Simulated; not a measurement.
## The self-interstitial Si_i (6-fold void) in SiC (F-43m) at charge +4

Aim: the structure, spin and electronic states of Si_i (6-fold void) in SiC (F-43m) with charge +4. The model is a cell of 54 host atoms with 1 Si put in.

Main program and level: unnamed code; plane-wave PAW DFT, r2SCAN; relaxation and single points of a defect supercell at fixed charge in a uniform background.

### 1. The starting structure

The cell holds 55 atoms: 28 Si and 27 C. Cell: a = 9.242 Å, b = 9.242 Å, c = 9.242 Å, α = 60.0°, β = 60.0°, γ = 60.0°. It derives from SiC (space group F-43m). Nearest the centre at fractional (0.208, 0.208, 0.708): Si55 at 0.00 Å, C6 at 1.81 Å, Si23 at 1.81 Å, Si11 at 1.81 Å, C24 at 1.81 Å, C12 at 1.81 Å, Si29 at 1.81 Å, C10 at 2.83 Å. The cell carries charge +4.

Coordinates:

```xyz
55
Lattice="0.0000 6.5348 6.5348 6.5348 0.0000 6.5348 6.5348 6.5348 0.0000" Properties=species:S:1:pos:R:3 pbc="T T T"
Si    0.0000    0.0000    0.0000
C     1.0891    1.0891    1.0891
Si    2.1783    2.1783    0.0000
C     3.2674    3.2674    1.0891
Si    4.3566    4.3566    0.0000
C     5.4457    5.4457    1.0891
Si    2.1783    0.0000    2.1783
C     3.2674    1.0891    3.2674
Si    4.3566    2.1783    2.1783
C     5.4457    3.2674    3.2674
Si    6.5348    4.3566    2.1783
C     7.6240    5.4457    3.2674
Si    4.3566    0.0000    4.3566
C     5.4457    1.0891    5.4457
Si    6.5348    2.1783    4.3566
C     7.6240    3.2674    5.4457
Si    8.7131    4.3566    4.3566
C     9.8023    5.4457    5.4457
Si    0.0000    2.1783    2.1783
C     1.0891    3.2674    3.2674
Si    2.1783    4.3566    2.1783
C     3.2674    5.4457    3.2674
Si    4.3566    6.5348    2.1783
C     5.4457    7.6240    3.2674
Si    2.1783    2.1783    4.3566
C     3.2674    3.2674    5.4457
Si    4.3566    4.3566    4.3566
C     5.4457    5.4457    5.4457
Si    6.5348    6.5348    4.3566
C     7.6240    7.6240    5.4457
Si    4.3566    2.1783    6.5348
C     5.4457    3.2674    7.6240
Si    6.5348    4.3566    6.5348
C     7.6240    5.4457    7.6240
Si    8.7131    6.5348    6.5348
C     9.8023    7.6240    7.6240
Si    0.0000    4.3566    4.3566
C     1.0891    5.4457    5.4457
Si    2.1783    6.5348    4.3566
C     3.2674    7.6240    5.4457
Si    4.3566    8.7131    4.3566
C     5.4457    9.8023    5.4457
Si    2.1783    4.3566    6.5348
C     3.2674    5.4457    7.6240
Si    4.3566    6.5348    6.5348
C     5.4457    7.6240    7.6240
Si    6.5348    8.7131    6.5348
C     7.6240    9.8023    7.6240
Si    4.3566    4.3566    8.7131
C     5.4457    5.4457    9.8023
Si    6.5348    6.5348    8.7131
C     7.6240    7.6240    9.8023
Si    8.7131    8.7131    8.7131
C     9.8023    9.8023    9.8023
Si    5.9903    5.9903    2.7228
```

Known beforehand: the electronic dielectric constant, 7.01, and the static one, 10.34, computed on the host (DFPT, PBEsol, on the LDA cell), and a cell off the functional's own equilibrium shifts the ionic part.

The cell's shortest repeat is 9.2 Å.

### 2. Relaxation, r2SCAN

Each atom starts 0.05 Å or so off its site in a random direction: a symmetric start keeps its symmetry, and would miss off-centre moves and Jahn–Teller distortions. Forces are taken on a 2×2×2 shifted mesh. The cell holds 4 electrons fewer than the neutral one, with a uniform background that keeps it neutral on the whole.

Contents of qp4.relax/input.yaml:

```yaml
crystal:
  lattice:
    - [0.0, 2.17828075, 2.17828075]
    - [2.17828075, 0.0, 2.17828075]
    - [2.17828075, 2.17828075, 0.0]
  atoms:
    - { symbol: Si, position: [0.0, 0.0, 0.0] }
    - { symbol: C, position: [0.25, 0.25, 0.25] }
  supercell: [3, 3, 3]
  defects:
    - { interstitial: { symbol: Si, position: [0.208333, 0.208333, 0.708333] } }
total_charge: 4
basis:
  ecutwfc: 500
  xc_grid: 2
hamiltonian:
  xc: r2scan
kpoints:
  mp_grid: { grid: [2, 2, 2], shift: [0.5, 0.5, 0.5] }
scf:
  occupations: { method: fixed }
  max_iter: 80
output:
  forces: true
  charged_corrections: { epsilon: 7.01, static_epsilon: 10.34 }
relax:
  f_tol: 0.02
  max_steps: 80
  random_displacement: { amplitude: 0.05, seed: 3417 }
checkpoint:
  write: "../qp4.relax.run"
  compress: false
  write_wavefunctions: true
  write_every: 100000
```

Run with:

```console
$ dft run input.yaml --threads 4 --pin off --max-ram 7536MiB --backend cpu --events-out ev --progress --plain --runs-dir out
```

Numbers of over 12 decimals in the logs are rounded to 6 here.

What it wrote:

```text
[... repeated set-up lines and file paths are left out, and long positions are rounded to six places ...]
Engine: dft, aarch64-unknown-linux-gnu
Pseudopotentials: kind: paw
Pseudopotential: Si, paw, valence charge 4, recommended cutoff 500 eV (meta_gga), Si.paw
Pseudopotential: C, paw, valence charge 4, recommended cutoff 500 eV (meta_gga), C.paw
Functional definition: r2SCAN
  parameter k0 = 0.174
  parameter k1 = 0.065
  parameter a1 = 4.9479
  exchange = r2scan_x(k0 = k0, k1 = k1, a1 = a1)
  correlation = r2scan_c
Crystal: 55 atoms, lattice volume = 558.130 Å³
Basis set: ecut = 500 eV, 14163 PW (Γ), exchange–correlation on 144×144×144 points (8 copies of the dense FFT grid, shifted against one another)
Bands: 163, of which v1, the nominal top of the filled ones, is band 108 counted from 1 (107 counted from 0)
Symmetry: 1 space group operations
k-points: 4 of 8 (time reversal used)
Non-local potential: Si, projectors of the file, l = 0: 2, l = 1: 2, l = 2: 2
Non-local potential: C, projectors of the file, l = 0: 2, l = 1: 2, l = 2: 1
PAW form: soft (Blöchl's): semilocal exchange-correlation on the pseudo side does not see the compensation charge
PAW frozen core: Si, regenerated for the run's functional (the file was generated under x = pbe(κ = 0.804, μ = 0.219515), c = pbe(β = 0.066725))
PAW frozen core: C, regenerated for the run's functional (the file was generated under x = pbe(κ = 0.804, μ = 0.219515), c = pbe(β = 0.066725))
PAW one-centre angular grid: Si, 302 points (default); XC on 160 Gauss nodes
PAW one-centre angular grid: C, 302 points (default); XC on 239 of its mesh's 2573 points in the sphere
Initial density: superposition of atomic densities (neutral atoms scaled as one to the charged cell's electrons: chi_scale 0, normalization atom), corrected by the library's trained network
Initial wavefunctions: pseudopotential atomic-orbital guess
Functional: x = r2scan, c = r2scan; τ floored in thin density (d = 2e-4 eV/Å³)
SCF iter   1: F=—  HF=-24727.404374 eV  |F-HF|=—  |Δ(HF+E_count)|=         —  Δρ=1.76e-2  dr2=4.94e0  dr2_τ=5.60e0  ethr=1.77e-3  ⟨swp⟩=5.0  Hψ=2314  notcnv=0  defer=212
preconditioner: auto → Resta (q_TF=auto, 2.329 Å⁻¹)  ε∞=4.3  [insulator: Δε(μ)=0.299 eV  Ē_g=12.772 eV  n_scr=112 (ndim 8)  ℏωp=23.1 eV  f_vac=0.000  ε∞_Penn≈4.3]
SCF iter   2: F=—  HF=-24727.687675 eV  |F-HF|=—  |Δ(HF+E_count)|=   2.83e-1  Δρ=7.32e-3  dr2=3.20e-1  dr2_τ=4.95e-2  ethr=1.77e-3  ⟨swp⟩=3.8  Hψ=1070  notcnv=0  defer=212
SCF iter   3: F=—  HF=-24727.685147 eV  |F-HF|=—  |Δ(HF+E_count)|=   2.53e-3  Δρ=4.11e-3  dr2=8.20e-2  dr2_τ=1.39e-3  ethr=1.48e-4  ⟨swp⟩=4.0  Hψ=897  notcnv=0  defer=212
SCF iter   4: F=—  HF=-24727.685969 eV  |F-HF|=—  |Δ(HF+E_count)|=   8.22e-4  Δρ=5.61e-4  dr2=2.03e-3  dr2_τ=2.89e-4  ethr=3.79e-5  ⟨swp⟩=3.0  Hψ=897  notcnv=0  defer=212
SCF iter   5: F=—  HF=-24727.686094 eV  |F-HF|=—  |Δ(HF+E_count)|=   1.25e-4  Δρ=1.95e-4  dr2=2.47e-4  dr2_τ=3.86e-5  ethr=9.39e-7  ⟨swp⟩=2.0  Hψ=1092  notcnv=0  defer=212
SCF iter   6: F=—  HF=-24727.686134 eV  |F-HF|=—  |Δ(HF+E_count)|=   4.00e-5  Δρ=6.46e-5  dr2=2.09e-5  dr2_τ=1.60e-6  ethr=1.14e-7  ⟨swp⟩=2.0  Hψ=853  notcnv=0  defer=212
SCF iter   7: F=-24727.686143 eV  HF=-24727.686144 eV  |F-HF|=1.30e-6  |Δ(HF+E_count)|=   1.04e-5  Δρ=1.85e-5  dr2=2.72e-6  dr2_τ=2.72e-7  ethr=4.63e-9  ⟨swp⟩=4.0  Hψ=1960  notcnv=0
SCF 1 converged in 7 iterations: F = -24727.686143 eV  dr2 = 2.72e-6
  greatest PAW one-centre occupation: 0.750 electrons in one spin orbital (limit 2), on the Si atom at site 54 (counted from 0), in its partial waves of l = 0
relax step   1: F+E_penalty+E_count = -24727.68614264 eV  Δ(F+E_penalty+E_count) = +0.000e0 eV  max|allowed force component| = 1.958e1 eV/Å  Δτ_max = 0.0000 Å  (7 SCF iters, dr2 threshold 1.00e-5 eV, accepted)
[... the SCF cycles and remarks between the steps are left out from here to the last step ...]
relax step   2: F+E_penalty+E_count = -24737.06327002 eV  Δ(F+E_penalty+E_count) = -9.377e0 eV  max|allowed force component| = 7.736e0 eV/Å  Δτ_max = 0.1970 Å  (6 SCF iters, dr2 threshold 1.00e-4 eV, accepted)
relax step   3: F+E_penalty+E_count = -24739.95261174 eV  Δ(F+E_penalty+E_count) = -2.889e0 eV  max|allowed force component| = 1.750e0 eV/Å  Δτ_max = 0.1718 Å  (6 SCF iters, dr2 threshold 1.00e-4 eV, accepted)
relax step   4: F+E_penalty+E_count = -24740.74320587 eV  Δ(F+E_penalty+E_count) = -7.906e-1 eV  max|allowed force component| = 1.978e0 eV/Å  Δτ_max = 0.2000 Å  (5 SCF iters, dr2 threshold 1.00e-4 eV, accepted)
relax step   5: F+E_penalty+E_count = -24741.57539618 eV  Δ(F+E_penalty+E_count) = -8.322e-1 eV  max|allowed force component| = 2.030e0 eV/Å  Δτ_max = 0.2000 Å  (5 SCF iters, dr2 threshold 1.00e-4 eV, accepted)
relax step   6: F+E_penalty+E_count = -24742.14329069 eV  Δ(F+E_penalty+E_count) = -5.679e-1 eV  max|allowed force component| = 1.803e0 eV/Å  Δτ_max = 0.1284 Å  (5 SCF iters, dr2 threshold 1.00e-4 eV, accepted)
relax step   7: F+E_penalty+E_count = -24742.83696240 eV  Δ(F+E_penalty+E_count) = -6.937e-1 eV  max|allowed force component| = 7.567e-1 eV/Å  Δτ_max = 0.2000 Å  (5 SCF iters, dr2 threshold 1.00e-4 eV, accepted)
relax step   8: F+E_penalty+E_count = -24742.92380425 eV  Δ(F+E_penalty+E_count) = -8.684e-2 eV  max|allowed force component| = 1.162e-2 eV/Å  Δτ_max = 0.0836 Å  (4 SCF iters, dr2 threshold 1.00e-4 eV, accepted)
iter 1 solved again at ethr=6.30e-9 eV; its pass at ethr=3.10e-3 eV (dr2=1.36e-5 eV) is discarded
SCF iter   1: F=—  HF=-24742.923802 eV  |F-HF|=—  |Δ(HF+E_count)|=         —  Δρ=5.61e-5  dr2=1.36e-5  dr2_τ=2.16e-6  ethr=6.30e-9  ⟨swp⟩=1.0  Hψ=1536  notcnv=0  defer=211
SCF iter   2: F=—  HF=-24742.923805 eV  |F-HF|=—  |Δ(HF+E_count)|=   2.93e-6  Δρ=3.08e-5  dr2=3.44e-6  dr2_τ=1.46e-7  ethr=6.30e-9  ⟨swp⟩=2.0  Hψ=842  notcnv=0  defer=211
SCF iter   3: F=—  HF=-24742.923808 eV  |F-HF|=—  |Δ(HF+E_count)|=   2.68e-6  Δρ=8.87e-6  dr2=3.24e-7  dr2_τ=4.10e-8  ethr=1.59e-9  ⟨swp⟩=2.0  Hψ=867  notcnv=0  defer=211
SCF iter   4: F=-24742.923808 eV  HF=-24742.923808 eV  |F-HF|=1.44e-9  |Δ(HF+E_count)|=   2.58e-7  Δρ=8.37e-7  dr2=3.16e-9  dr2_τ=1.79e-10  ethr=4.63e-11  ⟨swp⟩=4.0  Hψ=1964  notcnv=0
SCF 9 converged in 4 iterations: F = -24742.923808 eV  dr2 = 3.16e-9
relax step   9: F+E_penalty+E_count = -24742.92380832 eV  Δ(F+E_penalty+E_count) = -4.072e-6 eV  max|allowed force component| = 1.206e-2 eV/Å  Δτ_max = 0.0000 Å  (4 SCF iters, accepted)
NSCF: frozen V_eff on 4 k-points
the band table was solved once a step of the walk had ended and its energy, with any forces and stress, was formed, with the checks that follow a solve (3790 applications of the Hamiltonian). They found nothing against the state; [...]
iter 1 solved again at ethr=1.47e-12 eV; its pass at ethr=3.10e-3 eV (dr2=3.18e-9 eV) is discarded
SCF iter   1: F=—  HF=-24742.923808 eV  |F-HF|=—  |Δ(HF+E_count)|=         —  Δρ=8.38e-7  dr2=3.17e-9  dr2_τ=1.79e-10  ethr=1.47e-12  ⟨swp⟩=2.2  Hψ=2229  notcnv=0
SCF iter   2: F=-24742.923808 eV  HF=-24742.923808 eV  |F-HF|=7.28e-10  |Δ(HF+E_count)|=   1.22e-9  Δρ=4.95e-7  dr2=1.07e-9  dr2_τ=2.35e-11  ethr=1.47e-12  ⟨swp⟩=2.0  Hψ=1100  notcnv=0
SCF 10 converged in 2 iterations: F = -24742.923808 eV  dr2 = 1.07e-9
NSCF: frozen V_eff on 4 k-points
the band table was solved once a step of the walk had ended and its energy, with any forces and stress, was formed, with the checks that follow a solve (2337 applications of the Hamiltonian). They found nothing against the state; [...]
SCF converged after 2 iterations
Free energy (F): -24742.923808 eV
Harris-Foulkes:  -24742.923808 eV  (|F-HF|=7.28e-10)
Internal energy: -24742.923808 eV  (E = F + TS)
E sigma→0 (E₀):  -24742.923808 eV
Fermi energy:    9.544901 eV
--- Per-component energies (eV) ---
  E_band       = 722.453895
  E_kinetic    = 3672.042442
  E_local      = -2790.471658  (includes V_loc(G=0)·N_el)
  E_nonlocal   = 1369.910376
  E_hartree    = 886.362032
  E_xc         = -2753.771604
  E_vxc        = -3205.023370  (∫ρ·V_xc dr)
  E_paw        = -17264.646477  (= ΣΔE_a)
  E_vpaw       = -246.723903  (= ΣTr[D̂ρ^β])
  E_aug_tail   = 0.000231  (compensation charges beyond the density's cutoff)
  E_vtau       = 149.995724  (kinetic-family band-sum trace: ∫τ·v_τ [+ j·A + Jᵃ·Aᵃ] dr)
  E_ewald      = -7859.540137
  E_core_change = -2.809014  (= ΣΔE_core)
  E_smearing   = -0.000000  (= −TS)
  E_closure    = 0.000000  (closes the sum)
  E_deformation_potential = 74.165778  (in the stress; not in F)
  Σ components = -24742.923808   (vs F -24742.923808, Δ=0.00e0)
--- Forces (eV/Å), atoms counted from 1 ---
  atom   1  Si    -0.00744444    -0.00466862    -0.00499215
  atom   2  C     -0.00713042    -0.00673504     0.00550750
  [... 3 atoms left out ...]
  atom   6  C      0.00050866     0.00385331     0.00437559
  [... 3 atoms left out ...]
  atom  10  C      0.00161450     0.00088185     0.00050206
  atom  11  Si     0.00345950    -0.00183549    -0.00568206
  atom  12  C     -0.00699873    -0.00097537    -0.00230564
  [... 9 atoms left out ...]
  atom  22  C     -0.00046701    -0.00152059     0.00047108
  atom  23  Si     0.00196501     0.00854445    -0.00241833
  atom  24  C      0.00310948    -0.00508603    -0.00300165
  [... 2 atoms left out ...]
  atom  27  Si    -0.00648687    -0.00805715     0.00811775
  [... 1 atom left out ...]
  atom  29  Si     0.00268783     0.00289719    -0.00115460
  [... 25 atoms left out ...]
  atom  55  Si     0.00768520     0.01217995    -0.00588210
  max |Σ_I F_I| component: 9.61e-3 eV/Å
--- Charged-cell corrections in eV (Makov–Payne, q = +4.000 e, ε = 10.340) ---
  F (periodic)     = -24742.923808  (uncorrected; the corrections below are reported, never added to it)
  E_corr1          = +3.908251  (monopole, q²α_M/2εL)
  F Makov-Payne    = -24739.015558  (F + E_corr1; no measured alignment; for a localised charge, not one spread in a band: unchecked)
  no potential alignment in this run, which stands beside a crystal: run the host's input off dft write-host-input, and read the two finished runs by dft place-levels (neither reads a slab, a wire or a sheet, whose cell leaves a vacuum)
--- Band table (eV) ---
  k-point 0: bands = ["-7.4931", "-5.8711", "-5.1176", "-4.9419", [... 155 left out ...] "18.1918", "18.5008", "18.5012", "18.6435"]
  k-point 1: bands = ["-7.4407", "-5.8505", "-5.4913", "-5.1495", [... 155 left out ...] "18.2159", "18.2854", "18.3174", "18.3524"]
  [... further k-points left out ...]
--- Relaxed structure (9 steps of the walk, 9 accepted, 0 SCFs on fresh bases) ---
  F+E_penalty+E_count = -24742.92380832 eV   max|allowed force component| = 1.206e-2 eV/Å
  atoms:
    - { symbol: Si, position: [-0.014420, -0.014349, 0.012372] }
    - { symbol: C, position: [0.086637, 0.086711, 0.073049] }
    [... 3 atoms left out ...]
    - { symbol: C, position: [0.086566, 0.086673, 0.749564] }
    [... 3 atoms left out ...]
    - { symbol: C, position: [0.085221, 0.419102, 0.409659] }
    - { symbol: Si, position: [-0.014460, 0.349436, 0.648515] }
    - { symbol: C, position: [0.086637, 0.410163, 0.749623] }
    [... 9 atoms left out ...]
    - { symbol: C, position: [0.419047, 0.085265, 0.409668] }
    - { symbol: Si, position: [0.349322, -0.014404, 0.648511] }
    - { symbol: C, position: [0.410092, 0.086694, 0.749592] }
    [... 2 atoms left out ...]
    - { symbol: Si, position: [0.334723, 0.334765, 0.328816] }
    [... 1 atom left out ...]
    - { symbol: Si, position: [0.349479, 0.349529, 0.648551] }
    [... 25 atoms left out ...]
    - { symbol: Si, position: [0.167537, 0.167618, 0.830344] }
```

Run time: 2.7 min. Hardware: 4 threads of Arm Neoverse V2, shared host; peak memory 2.7 GiB.

The steps of the relaxation:

| step | energy less that of the first step (eV) | largest force component (eV/Å) |
| --- | --- | --- |
| 1 | 0.0000 | 19.5820 |
| 2 | -9.3771 | 7.7359 |
| 3 | -12.2665 | 1.7496 |
| 4 | -13.0571 | 1.9784 |
| 5 | -13.8893 | 2.0305 |
| 6 | -14.4571 | 1.8035 |
| 7 | -15.1508 | 0.7567 |
| 8 | -15.2377 | 0.0116 |
| 9 | -15.2377 | 0.0121 |

The atoms that moved most (Å, from the sites as typed, ahead of the random displacement, the mean shift of all atoms taken out):

| atom | dx | dy | dz | length |
| --- | --- | --- | --- | --- |
| Si55 | 0.534 | 0.534 | -0.534 | 0.925 |
| Si29 | -0.010 | -0.009 | 0.210 | 0.210 |
| Si23 | -0.210 | -0.011 | 0.009 | 0.210 |
| Si11 | -0.010 | -0.210 | 0.009 | 0.210 |
| Si7 | 0.190 | -0.009 | 0.010 | 0.190 |
| Si19 | -0.009 | 0.190 | 0.010 | 0.190 |
| Si1 | -0.010 | -0.010 | -0.189 | 0.190 |
| C2 | -0.042 | -0.042 | 0.042 | 0.073 |

The largest force component ends at 0.0121 eV/Å, within the tolerance of 0.02 eV/Å. The energy fell by 15.24 eV, counted from the randomly displaced start.

Neighbours of Si55 at the end:

| atom | distance (Å) |
| --- | --- |
| C12 | 1.830 |
| C24 | 1.830 |
| C6 | 1.831 |
| C2 | 1.831 |
| Si11 | 2.378 |
| Si29 | 2.378 |
| Si23 | 2.378 |
| Si7 | 2.378 |
| Si1 | 2.378 |
| Si19 | 2.378 |

Among the atoms that came to bonding distance: Si1–Si55 2.38 Å (from 2.83); C2–Si55 1.83 Å (from 2.83); Si7–Si55 2.38 Å (from 2.83).

[end of part 1 of 2]

[Logs are printed without paths, hosts, clocks, repeated set-up lines and the standing remarks that a program may print on its own settings, such as how far it seeks lower states.]

[Hosts, paths, dates, database ids (printed as entryN), source tags and the programs' standing remarks are cut or masked in the printed files.]

[A defect's name tells the site on which it was built; relaxed atoms can leave that site.]

[For some hosts the program warned that the k-mesh of the response run may be too coarse for force constants and the static dielectric constant; such warnings are not shown here.]
